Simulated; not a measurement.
## 2H-VSe2 monolayer in a perpendicular field

What dipole does a perpendicular field induce in the 2H-VSe2 monolayer, and does the gap follow? A positive field points along +c.

Method: plane-wave DFT, PBE-D3(BJ), built-in PAW.

**1. The starting structure**

The cell holds 3 atoms: 2 Se and 1 V. Cell: a = 3.330 Å, b = 3.330 Å, c = 37.992 Å, α = 90.0°, β = 90.0°, γ = 120.0°. Vacuum lies along c.

Coordinates:

```cif
data_structure
_symmetry_space_group_name_H-M 'P 1'
_symmetry_Int_Tables_number 1
_cell_length_a 3.3300
_cell_length_b 3.3300
_cell_length_c 37.9918
_cell_angle_alpha 90.000
_cell_angle_beta 90.000
_cell_angle_gamma 120.000
_cell_volume 364.85
loop_
_atom_site_label
_atom_site_type_symbol
_atom_site_fract_x
_atom_site_fract_y
_atom_site_fract_z
_atom_site_occupancy
Se1 Se 0.33333 0.66667 0.45405 1
V2 V 0.00000 0.00000 0.50000 1
Se3 Se 0.33333 0.66667 0.54595 1
```

**2. Relaxing the slab**

The starting cell is a guess, so the in-plane lattice and the atoms are relaxed first, with the slab cut off from its images along the normal.

The input, input.yaml:

```yaml
crystal:
  lattice:
    - [3.33, 0.0, 0.0]
    - [-1.665, 2.8838645946, 0.0]
    - [0.0, 0.0, 37.9917668892]
  atoms:
    - { symbol: Se, position: [0.3333333333, 0.6666666667, 0.4540457423] }
    - { symbol: V, position: [0.0, 0.0, 0.5], spin: 1.0 }
    - { symbol: Se, position: [0.3333333333, 0.6666666667, 0.5459542577] }
  periodic: [true, true, false]
magnetization:
  spin_polarized: true
kpoints:
  mp_grid: { grid: [12, 12, 1] }
hamiltonian:
  xc: pbe
  dispersion: d3bj
scf:
  occupations: { method: fermi_dirac, width: 0.05 }
  convergence: { dr2_threshold: 1.0e-09 }
relax:
  f_tol: 0.004
  max_steps: 90
  cell: {}
output:
  write_potential: true
  write_density: true
  volumetric_format: npy
```

On the command line:

```bash
> dft run input.yaml --threads 2 --pin off --max-ram 3072MiB --backend cpu --events-out ev --progress --plain --runs-dir out
```

Numbers of over 12 decimals in the logs are rounded to 6 here.

The program printed:

```text
Warning: relax.cell: scf.convergence.dr2_threshold = 1e-9 eV is looser than the 1.64810014217e-10 eV advised for a relaxation that steers and ends on the stress (1e-10 eV for each atom of the cell: 3, times the square of relax.cell.stress_2d_tol = 0.05 N/m over 13.5 Å (the atoms' height at the walk's start and 5 Å past either face), 3.706e-2 GPa, over a crystal's default 0.05). What an SCF threshold leaves in a stress goes as its square root, and in the free energy as the threshold itself, and one threshold admits the most on a small cell: [figures from the program's tests cut] Set scf.convergence.dr2_threshold to 1.64810014217e-10 eV or tighter. [rest of the remark cut]
Engine: dft, aarch64-unknown-linux-gnu
Pseudopotentials: kind: paw
Pseudopotential: Se, paw, valence charge 16, recommended cutoff 420 eV (normal), Se.paw
Pseudopotential: V, paw, valence charge 13, recommended cutoff 420 eV (normal), V.paw
Functional definition: PBE
  parameter kappa = 0.804
  parameter beta = 0.066725
  exchange = pbe_x(kappa = kappa, mu = beta*pi^2/3)
  correlation = pbe_c(beta = beta)
Crystal: 3 atoms, lattice volume = 364.845 Å³
Basis set: ecut = 420 eV, 7267 PW (Γ), exchange–correlation on 48×48×512 points (8 copies of the dense FFT grid, shifted against one another)
Bands: 28, of which v1, the nominal top of the filled ones, is band 23 counted from 1 (22 counted from 0)
Symmetry: 12 space group operations
Space group: P-6m2 (ITA 187), of the structure as read, at distance tolerance 7.1e-5 Å
Magnetic group: BNS 187.209 (UNI 1439), of the structure as read, at distance tolerance 7.1e-5 Å
k-points: 19 of 144 (time reversal used)
Non-local potential: Se, projectors of the file, l = 0: 2, l = 1: 2, l = 2: 3, l = 3: 1
Non-local potential: V, projectors of the file, l = 0: 3, l = 1: 2, l = 2: 3, l = 3: 1
PAW form: soft (Blöchl's): semilocal exchange-correlation on the pseudo side does not see the compensation charge
PAW one-centre angular grid: Se, 590 points (default); XC on 64 Gauss nodes
PAW one-centre angular grid: V, 590 points (default); XC on 64 Gauss nodes
Initial density: superposition of atomic densities (neutral atoms: chi_scale 0, normalization atom)
Starting moments: Σ|m| = 1 μB on 1 of 3 sites
Initial wavefunctions: pseudopotential atomic-orbital guess
Functional: x = pbe(κ = 0.804, μ = 0.219515), c = pbe(β = 0.066725)
SCF iter   1: F=—  HF=-13853.894507 eV  |F-HF|=—  |Δ(HF+E_count)|=         —  Δρ=1.03e-2 (↑1.03e-2 ↓8.71e-3)  dr2=1.53e0  dr2_m=2.47e-2  M=0.846 μB ∫|m|=1.063 μB  β_m=0.30  ethr=3.10e-3  ⟨swp⟩=14.3  Hψ=6573  notcnv=0
Mixer restart at iter 1: flushing history
preconditioner: auto → LDOS  [metal: Δε(μ)=0.109 eV  Ē_g=7.591 eV  σ=0.050 eV  W_gap=0.42  n_scr=22 (ndim 8)  ℏωp=8.0 eV  f_vac=0.801  D(μ)=1.09/eV (n_scr^D=8)]
spin=Collinear: LDOS preconditioning applied to the charge; magnetization (m = ρ↑ − ρ↓) channel mixes plain (no charge-response kernel on spin).
SCF iter   2: F=—  HF=-13853.388091 eV  |F-HF|=—  |Δ(HF+E_count)|=   5.06e-1  Δρ=5.24e-3 (↑4.84e-3 ↓5.24e-3)  dr2=3.23e-1  dr2_m=1.06e-2  M=0.875 μB ∫|m|=1.109 μB  β_m=0.39  ethr=3.10e-3  ⟨swp⟩=3.1  Hψ=2051  notcnv=0  defer=23
SCF iter   3: F=—  HF=-13853.318043 eV  |F-HF|=—  |Δ(HF+E_count)|=   7.00e-2  Δρ=2.55e-3 (↑1.63e-3 ↓2.55e-3)  dr2=3.08e-2  dr2_m=4.30e-3  M=0.913 μB ∫|m|=1.165 μB  β_m=0.55  ethr=7.19e-4  ⟨swp⟩=3.1  Hψ=1697  notcnv=0  defer=23
SCF iter   4: F=—  HF=-13853.362377 eV  |F-HF|=—  |Δ(HF+E_count)|=         —  Δρ=1.96e-3 (↑1.63e-3 ↓1.96e-3)  dr2=3.76e-3  dr2_m=1.02e-2  M=0.981 μB ∫|m|=1.343 μB  β_m=0.55  ethr=6.85e-5  ⟨swp⟩=3.2  Hψ=2106  notcnv=0  defer=23
SCF iter   5: F=—  HF=-13853.367170 eV  |F-HF|=—  |Δ(HF+E_count)|=         —  Δρ=1.38e-3 (↑1.38e-3 ↓1.19e-3)  dr2=4.89e-4  dr2_m=5.42e-3  M=0.988 μB ∫|m|=1.411 μB  β_m=0.55  ethr=8.36e-6  ⟨swp⟩=3.0  Hψ=1943  notcnv=0  defer=22
SCF iter   6: F=—  HF=-13853.367333 eV  |F-HF|=—  |Δ(HF+E_count)|=   1.63e-4  Δρ=7.25e-4 (↑7.13e-4 ↓7.25e-4)  dr2=2.01e-4  dr2_m=1.70e-3  M=0.990 μB ∫|m|=1.433 μB  β_m=0.78  ethr=1.09e-6  ⟨swp⟩=3.0  Hψ=1909  notcnv=0  defer=22
SCF iter   7: F=—  HF=-13853.367487 eV  |F-HF|=—  |Δ(HF+E_count)|=   1.54e-4  Δρ=1.22e-4 (↑1.22e-4 ↓4.29e-5)  dr2=6.45e-5  dr2_m=1.82e-5  M=0.993 μB ∫|m|=1.469 μB  β_m=0.70  ethr=4.47e-7  ⟨swp⟩=3.2  Hψ=2202  notcnv=0  defer=22
SCF iter   8: F=—  HF=-13853.367482 eV  |F-HF|=—  |Δ(HF+E_count)|=   4.75e-6  Δρ=2.31e-5 (↑1.92e-5 ↓2.31e-5)  dr2=8.19e-7  dr2_m=1.12e-6  M=0.993 μB ∫|m|=1.470 μB  β_m=0.85  ethr=1.43e-7  ⟨swp⟩=2.8  Hψ=1828  notcnv=0  defer=22
SCF iter   9: F=—  HF=-13853.367489 eV  |F-HF|=—  |Δ(HF+E_count)|=   7.20e-6  Δρ=8.34e-6 (↑8.34e-6 ↓4.78e-6)  dr2=2.28e-7  dr2_m=1.13e-7  M=0.993 μB ∫|m|=1.472 μB  β_m=0.80  ethr=1.82e-9  ⟨swp⟩=3.9  Hψ=2445  notcnv=0  defer=22
SCF iter  10: F=—  HF=-13853.367489 eV  |F-HF|=—  |Δ(HF+E_count)|=   3.67e-8  Δρ=8.91e-7 (↑8.91e-7 ↓7.57e-7)  dr2=7.30e-10  dr2_m=1.96e-9  M=0.993 μB ∫|m|=1.473 μB  β_m=0.87  ethr=5.07e-10  ⟨swp⟩=2.9  Hψ=1786  notcnv=0  defer=22
SCF iter  11: F=—  HF=-13853.367490 eV  |F-HF|=—  |Δ(HF+E_count)|=   1.63e-7  Δρ=2.00e-7 (↑2.00e-7 ↓1.24e-7)  dr2=9.99e-11  dr2_m=6.25e-11  M=0.993 μB ∫|m|=1.473 μB  β_m=0.87  ethr=1.62e-12  ⟨swp⟩=4.1  Hψ=2558  notcnv=0  defer=22
SCF iter  12: F=-13853.367490 eV  HF=-13853.367490 eV  |F-HF|=9.40e-10  |Δ(HF+E_count)|=   3.92e-9  Δρ=1.03e-7 (↑1.03e-7 ↓8.16e-8)  dr2=2.01e-10  dr2_m=7.19e-12  M=0.993 μB ∫|m|=1.473 μB  ethr=1.00e-12  ⟨swp⟩=7.6  Hψ=6955  notcnv=0
SCF 1 converged in 12 iterations: F = -13853.367490 eV  dr2 = 2.01e-10
  greatest PAW one-centre occupation: 1.000 electrons in one spin orbital (limit 2), on the Se atom at site 2 (counted from 0), in its partial waves of l = 2
relax step   1: F+E_penalty+E_count = -13853.36748960 eV  Δ(F+E_penalty+E_count) = +0.000e0 eV  max|allowed force component| = 1.764e0 eV/Å  Δτ_max = 0.0000 Å  P = -3.513 N/m  Ω = 364.845 Å³  fix = [c, alpha, beta]  reactions: c -0.000 N/m  (12 SCF iters, accepted)
Crystal: 3 atoms, lattice volume = 364.156 Å³
Basis set: ecut = 420 eV, 7243 PW (Γ), exchange–correlation on 48×48×512 points (8 copies of the dense FFT grid, shifted against one another)
Initial density: handed on by an earlier stage of this run
Starting moments: Σ|m| = 1 μB on 1 of 3 sites; this step starts from the density that it was given
Initial wavefunctions: those handed on with the density
iter 1 solved again at ethr=1.52e-4 eV; its pass at ethr=3.10e-3 eV (dr2=6.84e-2 eV) is discarded
[...]
SCF iter   9: F=—  HF=-13853.662819 eV  |F-HF|=—  |Δ(HF+E_count)|=   1.65e-7  Δρ=2.19e-7 (↑1.94e-7 ↓2.19e-7)  dr2=6.57e-10  dr2_m=1.66e-11  M=0.982 μB ∫|m|=1.269 μB  β_m=0.89  ethr=4.12e-12  ⟨swp⟩=3.9  Hψ=2535  notcnv=0
SCF iter  10: F=-13853.662819 eV  HF=-13853.662819 eV  |F-HF|=2.78e-10  |Δ(HF+E_count)|=  2.71e-10  Δρ=8.61e-8 (↑8.61e-8 ↓3.93e-8)  dr2=1.37e-10  dr2_m=6.00e-12  M=0.982 μB ∫|m|=1.269 μB  ethr=1.46e-12  ⟨swp⟩=7.7  Hψ=6600  notcnv=0
SCF 3 converged in 10 iterations: F = -13853.662819 eV  dr2 = 1.37e-10
relax step   3: F+E_penalty+E_count = -13853.66281939 eV  Δ(F+E_penalty+E_count) = -3.162e-2 eV  max|allowed force component| = 1.223e-1 eV/Å  Δτ_max = 0.0572 Å  P = -0.561 N/m  Ω = 359.505 Å³  energy of the carried Pulay correction = +1.240e-4 eV  fix = [c, alpha, beta]  reactions: c -0.000 N/m  (10 SCF iters, accepted)
[...]
relax step   4: F+E_penalty+E_count = -13853.66460022 eV  Δ(F+E_penalty+E_count) = -1.781e-3 eV  max|allowed force component| = 1.406e-2 eV/Å  Δτ_max = 0.0056 Å  P = -0.138 N/m  Ω = 357.808 Å³  energy of the carried Pulay correction = +1.638e-4 eV  fix = [c, alpha, beta]  reactions: c -0.000 N/m  (11 SCF iters, accepted)
[...]
relax step   5: F+E_penalty+E_count = -13853.66470266 eV  Δ(F+E_penalty+E_count) = -1.024e-4 eV  max|allowed force component| = 1.455e-3 eV/Å  Δτ_max = 0.0002 Å  P = -0.003 N/m  Ω = 357.091 Å³  energy of the carried Pulay correction = +1.806e-4 eV  fix = [c, alpha, beta]  reactions: c -0.000 N/m  (8 SCF iters, accepted)
Initial wavefunctions: pseudopotential atomic-orbital guess (no wavefunctions were taken with the density)
iter 1 solved again at ethr=2.35e-7 eV; its pass at ethr=3.10e-3 eV (dr2=1.06e-4 eV) is discarded
SCF iter   1: F=—  HF=-13853.664500 eV  |F-HF|=—  |Δ(HF+E_count)|=         —  Δρ=5.28e-6 (↑4.94e-6 ↓5.28e-6)  dr2=1.58e-7  dr2_m=3.33e-9  M=0.978 μB ∫|m|=1.246 μB  β_m=0.65  ethr=2.35e-7  ⟨swp⟩=6.1  Hψ=10956  notcnv=0
preconditioner: auto → Resta (q_TF=auto, 1.932 Å⁻¹)  ε∞=2.1  [insulator: Δε(μ)=0.117 eV  Ē_g=7.697 eV  σ=0.050 eV  W_gap=0.50  n_scr=22 (ndim 8)  ℏωp=8.1 eV  f_vac=0.812  D(μ)=0.39/eV (n_scr^D=4)  ε∞_Penn≈2.1  vacuum switching on, ρ_ref=4.3e-3 e/Å³]
spin=Collinear: Resta preconditioning applied to the charge; magnetization (m = ρ↑ − ρ↓) channel mixes plain (no charge-response kernel on spin).
SCF iter   2: F=—  HF=-13853.664497 eV  |F-HF|=—  |Δ(HF+E_count)|=   2.12e-6  Δρ=2.09e-6 (↑1.85e-6 ↓2.09e-6)  dr2=2.81e-8  dr2_m=2.60e-10  M=0.978 μB ∫|m|=1.246 μB  β_m=0.48  ethr=3.51e-10  ⟨swp⟩=4.0  Hψ=2662  notcnv=0
SCF iter   3: F=—  HF=-13853.664498 eV  |F-HF|=—  |Δ(HF+E_count)|=   3.14e-8  Δρ=1.16e-6 (↑1.05e-6 ↓1.16e-6)  dr2=3.80e-9  dr2_m=9.65e-11  M=0.978 μB ∫|m|=1.246 μB  β_m=0.61  ethr=6.25e-11  ⟨swp⟩=3.9  Hψ=2403  notcnv=0
SCF iter   4: F=—  HF=-13853.664498 eV  |F-HF|=—  |Δ(HF+E_count)|=   3.13e-8  Δρ=4.67e-7 (↑4.67e-7 ↓3.49e-7)  dr2=4.13e-9  dr2_m=2.55e-11  M=0.978 μB ∫|m|=1.246 μB  β_m=0.81  ethr=8.43e-12  ⟨swp⟩=3.0  Hψ=2239  notcnv=0
SCF iter   5: F=—  HF=-13853.664498 eV  |F-HF|=—  |Δ(HF+E_count)|=   1.50e-8  Δρ=7.22e-7 (↑7.22e-7 ↓3.70e-7)  dr2=4.19e-9  dr2_m=1.17e-10  M=0.978 μB ∫|m|=1.246 μB  β_m=0.62  ethr=8.43e-12  ⟨swp⟩=3.7  Hψ=2393  notcnv=0
SCF iter   6: F=—  HF=-13853.664498 eV  |F-HF|=—  |Δ(HF+E_count)|=  5.24e-10  Δρ=7.33e-8 (↑7.33e-8 ↓4.92e-8)  dr2=1.94e-11  dr2_m=2.76e-12  M=0.978 μB ∫|m|=1.246 μB  β_m=0.71  ethr=8.43e-12  ⟨swp⟩=3.0  Hψ=2190  notcnv=0
SCF iter   7: F=-13853.664498 eV  HF=-13853.664498 eV  |F-HF|=1.46e-11  |Δ(HF+E_count)|=  9.64e-11  Δρ=2.04e-8 (↑2.04e-8 ↓1.60e-8)  dr2=2.73e-12  dr2_m=4.23e-13  M=0.978 μB ∫|m|=1.246 μB  ethr=1.00e-12  ⟨swp⟩=10.8  Hψ=7154  notcnv=0
SCF 6 converged in 7 iterations: F = -13853.664498 eV  dr2 = 2.73e-12
relax step   6: F+E_penalty+E_count = -13853.66449757 eV  Δ(F+E_penalty+E_count) = +2.051e-4 eV  max|allowed force component| = 1.565e-3 eV/Å  Δτ_max = 0.0000 Å  P = -0.000 N/m  Ω = 357.091 Å³  fix = [c, alpha, beta]  reactions: c -0.000 N/m  stress off target by 3.55e-5 N/m on what of the cell is left free  SCF on the basis re-selected at this cell (its energy is not comparable with the rows above)  (7 SCF iters)
basis re-selected at this cell: Δ(F+E_penalty+E_count) = +2.051e-4 eV, ΔP = +0.003 N/m vs the last step (what re-selecting the basis moved, of the pressure what is left beyond the Pulay correction that the steps carried, after the strain that the cell walked since its last selection, with what the two solves' SCF thresholds leave and, on support functions, any second-order correction that the steps lacked; it is no m [...]
WARN: The output density's exchange-correlation potential varies sharply where the density is thin. Do not read a vacuum level from v_tot or v_xc, or from such a field of the output density. On a cell that repeats whose density bears no net charge and no dipole along the vacuum's axis use v_es (v_loc + v_h of the components); under efield.dipole_correction with no amplitude use v_es + v_field, which holds any externa [...]
SCF converged after 7 iterations
Magnetization: 0.9775 μB (22.9888 up, 22.0112 down)
Absolute magnetization: 1.2410 μB (∫|ρ↑−ρ↓|, with the PAW one-centre terms)
Spin contamination: 0.0283 ħ² per cell (⟨S²⟩ above its minimum at these occupations)
Per-site moments (μB) at R_I (Å): [(-0.045207, 1.025922), (0.878300, 1.025922), (-0.045207, 1.025922)]
Free energy (F): -13853.664498 eV
Harris-Foulkes:  -13853.664498 eV  (|F-HF|=1.46e-11)
Internal energy: -13853.660740 eV  (E = F + TS)
E sigma→0 (E₀):  -13853.662619 eV
Entropy (-TS):   -0.003758 eV (-1.253 meV/atom)
Fermi energy:    -5.416079 eV
--- Per-component energies (eV) ---
  E_band       = -1628.101246
  E_kinetic    = 574.211564
  E_local      = -158669.749540  (includes V_loc(G=0)·N_el)
  E_nonlocal   = -1236.737119
  E_hartree    = 78913.346978
  E_xc         = -339.501136
  E_vxc        = -362.525157  (∫ρ·V_xc dr)
  E_paw        = -4935.453797  (= ΣΔE_a)
  E_vpaw       = 240.006241  (= ΣTr[D̂ρ^β])
  E_aug_tail   = -0.000889  (compensation charges beyond the density's cutoff)
  E_ewald      = 71841.194756
  E_disp       = -0.971556  (pairwise vdW)
  E_smearing   = -0.003758  (= −TS)
  E_closure    = 0.000000  (closes the sum)
  Σ components = -13853.664498   (vs F -13853.664498, Δ=0.00e0)
--- Forces (eV/Å), atoms counted from 1 ---
  atom   1  Se     0.00000000    -0.00000000    -0.00156488
  atom   2  V      0.00000000     0.00000000     0.00000000
  atom   3  Se     0.00000000    -0.00000000     0.00156488
  max |Σ_I F_I| component: 3.24e-17 eV/Å
--- 2D stress c σ (N/m, compression-positive) ---
       -0.000036       0.000000       0.000000
        0.000000      -0.000036       0.000000
        0.000000       0.000000       0.000000
  P = ½ c Tr σ = -0.0000 N/m
--- Band table (eV; the first three rows and the last of 38) ---
  k-point 0 ↑: bands = [... 19 lower, -7.0182, -6.1440, -6.1440, -5.5631, -2.6622, -2.6622, -2.5904, -2.5904, ... 1 higher]
  k-point 1 ↑: bands = [... 19 lower, -7.0490, -6.2673, -6.1446, -5.5922, -3.0228, -3.0088, -2.7538, -2.5946, ... 1 higher]
  k-point 2 ↑: bands = [... 19 lower, -6.8836, -6.5707, -6.3017, -5.7231, -3.6826, -3.4399, -3.1519, -2.4456, ... 1 higher]
  k-point 18 ↓: bands = [... 19 lower, -8.4623, -8.4372, -6.7316, -4.5585, -3.4882, -2.9729, -2.6740, -1.7337, ... 1 higher]
  the weakly bound empty levels are not read free of the cell's end (no_gap_told)
--- Relaxed structure (5 steps of the walk, 5 accepted, 1 SCFs on fresh bases) ---
  F+E_penalty+E_count = -13853.66449757 eV   max|allowed force component| = 1.565e-3 eV/Å   (the final SCF, on the basis selected at the relaxed cell)
  cell:  # Å, volume = 357.0906 Å³
    - [3.294421, 0, 0.0]
    - [-1.647211, 2.853053, 0.0]
    - [0.0, 0.0, 37.9917668892]
  atoms:
    - { symbol: Se, position: [0.333333, 0.666667, 0.457821] }
    - { symbol: V, position: [0, -2.8783559898885975e-17, 0.500000] }
    - { symbol: Se, position: [0.333333, 0.666667, 0.542179] }
```

Wall time 2.1 min (2 threads of Arm Neoverse V2, shared host); peak memory 0.74 GiB; 4.1 min of CPU time.

Relaxation path:

```csv
step,energy less that of the first step (eV),largest force component (eV/Å),volume (Å³)
1,0.0000,1.7636,364.85
2,-0.2637,0.6392,364.16
3,-0.2953,0.1223,359.51
4,-0.2971,0.0141,357.81
5,-0.2972,0.0015,357.09
6*,-0.2970,0.0016,357.09
```

Relaxation steps marked * repeat the geometry before them on a plane-wave basis chosen anew for their cell, so energy and pressure can jump there.

The run keeps the 12 symmetry operations that it works with, so distortions that break them were not tested.

```csv
cell as run,before,after,change
a (Å),3.330,3.294,-1.1 %
b (Å),3.330,3.294,-1.1 %
```

The atoms that moved most (Å, along periodic axes as changes of fractional coordinates times the final cell, across vacuum about the mean position):

```csv
atom,dx,dy,dz,length
Se3,0.000,0.000,-0.143,0.143
Se1,0.000,0.000,0.143,0.143
```

Final coordinates:

```xyz
3
Lattice="3.2944 0.0000 0.0000 -1.6472 2.8531 0.0000 0.0000 0.0000 37.9918" Properties=species:S:1:pos:R:3
Se    0.0000    1.9020   17.3934
V     0.0000    0.0000   18.9959
Se    0.0000    1.9020   20.5983
```

This step gave:

| Quantity | Value |
| --- | --- |
| energy at zero smearing | -13853.6626 eV |
| total moment | 0.9775 μB |
| site moments | -0.04521, 0.8783, -0.04521 μB |

Site moment by atom:

```csv
atom,site moment (μB)
Se1,-0.045
V2,0.878
Se3,-0.045
```

The lattice constant a goes from 3.330 to 3.294 Å.

(Part 1 of 2 ends here.)

[Logs are printed without paths, hosts, clocks, repeated set-up lines and the standing remarks that a program may print on its own settings, such as how far it seeks lower states.]

[Hosts, paths, dates, database ids (printed as entryN), source tags and the programs' standing remarks are cut or masked in the printed files.]

[Maps of the electrostatic potential energy from the program leave out the sawtooth potential of an applied field or a dipole correction, so their vacuum need not be flat; planar profiles and work functions include it.]
